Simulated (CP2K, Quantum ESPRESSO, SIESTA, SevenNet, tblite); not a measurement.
# Counterpoise by hand: phosphorene, 3 layers, N on P sites (72 atoms), CP2K double zeta, PBE+D3(BJ)

The cell holds 72 atoms (48 P and 24 N). Recipe: 3 layers of phosphorene (a = 3.314 Å), 3 x 2 cells, biaxial strain +4 %, every second layer slid by 0.500 of a1; facing planes 3.38, 3.4 Å apart; 16 Å of vacuum; 24 of 72 P replaced by N at random; displaced by a Gaussian of 0.02 Å.

Calculated with CP2K 2026.2: PBE+D3(BJ); DZVP-UZH, GTH-PBE potentials, 600 Ry; k-points Γ. All runs use one cell and frozen positions; the face is 94.11 Å².

| run | free energy (eV) |
| --- | --- |
| whole cell | -15025.210 |
| lower part alone | -9927.792 |
| upper part alone | -5095.573 |
| lower part, with the upper part's basis functions | -9927.868 |
| upper part, with the lower part's basis functions | -5095.653 |

**Question.** Find the interaction energy per area with and without counterpoise, and the basis set superposition error of each part.

Worked:

Uncorrected: -15025.210 − (-9927.792) − (-5095.573) = -1.845 eV, or -19.6 meV/Å².

The added functions change the lower part by -9927.868 − (-9927.792) = -0.076 eV and the upper part by -5095.653 − (-5095.573) = -0.080 eV, both downwards, as a larger basis should.

Counterpoise: -15025.210 − (-9927.868) − (-5095.653) = -1.689 eV, or -17.9 meV/Å².

A plane-wave run of the same three cells (Quantum ESPRESSO, PBE+D3(BJ); plane waves, SSSP efficiency, 60/480 Ry; k-points Γ), whose basis doesn't follow the atoms, gives -1.704 eV, or -18.1 meV/Å². The uncorrected value lies 1.5 meV/Å² from it and the corrected one 0.2, on the other side.

Limits: the two programs also differ in potentials, and the geometry isn't a DFT minimum.

Wall times in the study that this comes from, which may hold more runs than are used here, on shared hosts:

| program | run | level | formula | atoms | k-mesh | basis | hardware | runs | wall time |
| --- | --- | --- | --- | --- | --- | --- | --- | --- | --- |
| Quantum ESPRESSO's pw.x | SCF | PBE+D3(BJ) | P2N; P11N5; P5N3 | 24 to 72 | 1×1×1 | – | 4 MPI ranks of Arm Neoverse V2 | 3 | 4.5 to 11 min each |

[Hosts, paths, dates, database ids (printed as entryN), source tags and the programs' standing remarks are cut or masked in the printed files.]

[This study's Quantum ESPRESSO runs used version 7.5.]
